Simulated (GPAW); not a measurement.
Computed results, one entry a study.

```xyz
8
Lattice="6.082 0.000 0.000 -3.041 5.268 0.000 0.000 0.000 18.634" Properties=species:S:1:pos:R:3 subject="Work function of RhCl3 monolayer at several levels" method="GPAW, PAW setups; slab in vacuum (and 2 further levels or steps)" program="GPAW 26.7.0" settings_of_one_run="mode pw, cutoff 400 eV, PBE, k mesh (6, 6), fermi-dirac smearing, smearing width 0.05 eV, nbands 160, dipole on, probe 5.8 Å, vac 8 Å" cost="9 runs, 61 min in all on 1 thread of Intel Xeon Platinum 8259CL at 2.50GHz (Skylake/Cascade Lake), shared host (the runs of this entry)" notes="This run has no spin polarisation, although Rh can carry a moment. Work functions of a gapped slab move with the place of the Fermi level in the gap; over the runs without a planted fault the highest filled level on the mesh lies 6.45 (lcao) to 7.08 eV (vdW-DF2) under the upper vacuum level. The layer’s cell and atoms come from the relaxation; spin-orbit coupling and temperature are left out." work_function_both_faces_fermi_level_placed_in_the_gap_by_the_smearing="5.80 eV" ionisation_energy_from_the_upper_face_highest_filled_level_on_the_mesh="6.58 eV" electron_affinity_from_the_upper_face_lowest_empty_kohn_sham_level_on_the_mesh="4.96 eV" dipole_along_the_normal="-5.2e-4 e Å"
Cl    3.930    0.000    8.000
Cl   -1.965    3.404    8.000
Cl    1.076    1.864    8.000
Rh    0.000    3.512    9.317
Rh    3.041    1.756    9.317
Cl    2.152    0.000   10.634
Cl   -1.076    1.864   10.634
Cl    1.965    3.404   10.634
```

[Logs are printed without paths, hosts, clocks, repeated set-up lines and the standing remarks that a program may print on its own settings, such as how far it seeks lower states.]

[Hosts, paths, dates, database ids (printed as entryN), source tags and the programs' standing remarks are cut or masked in the printed files.]
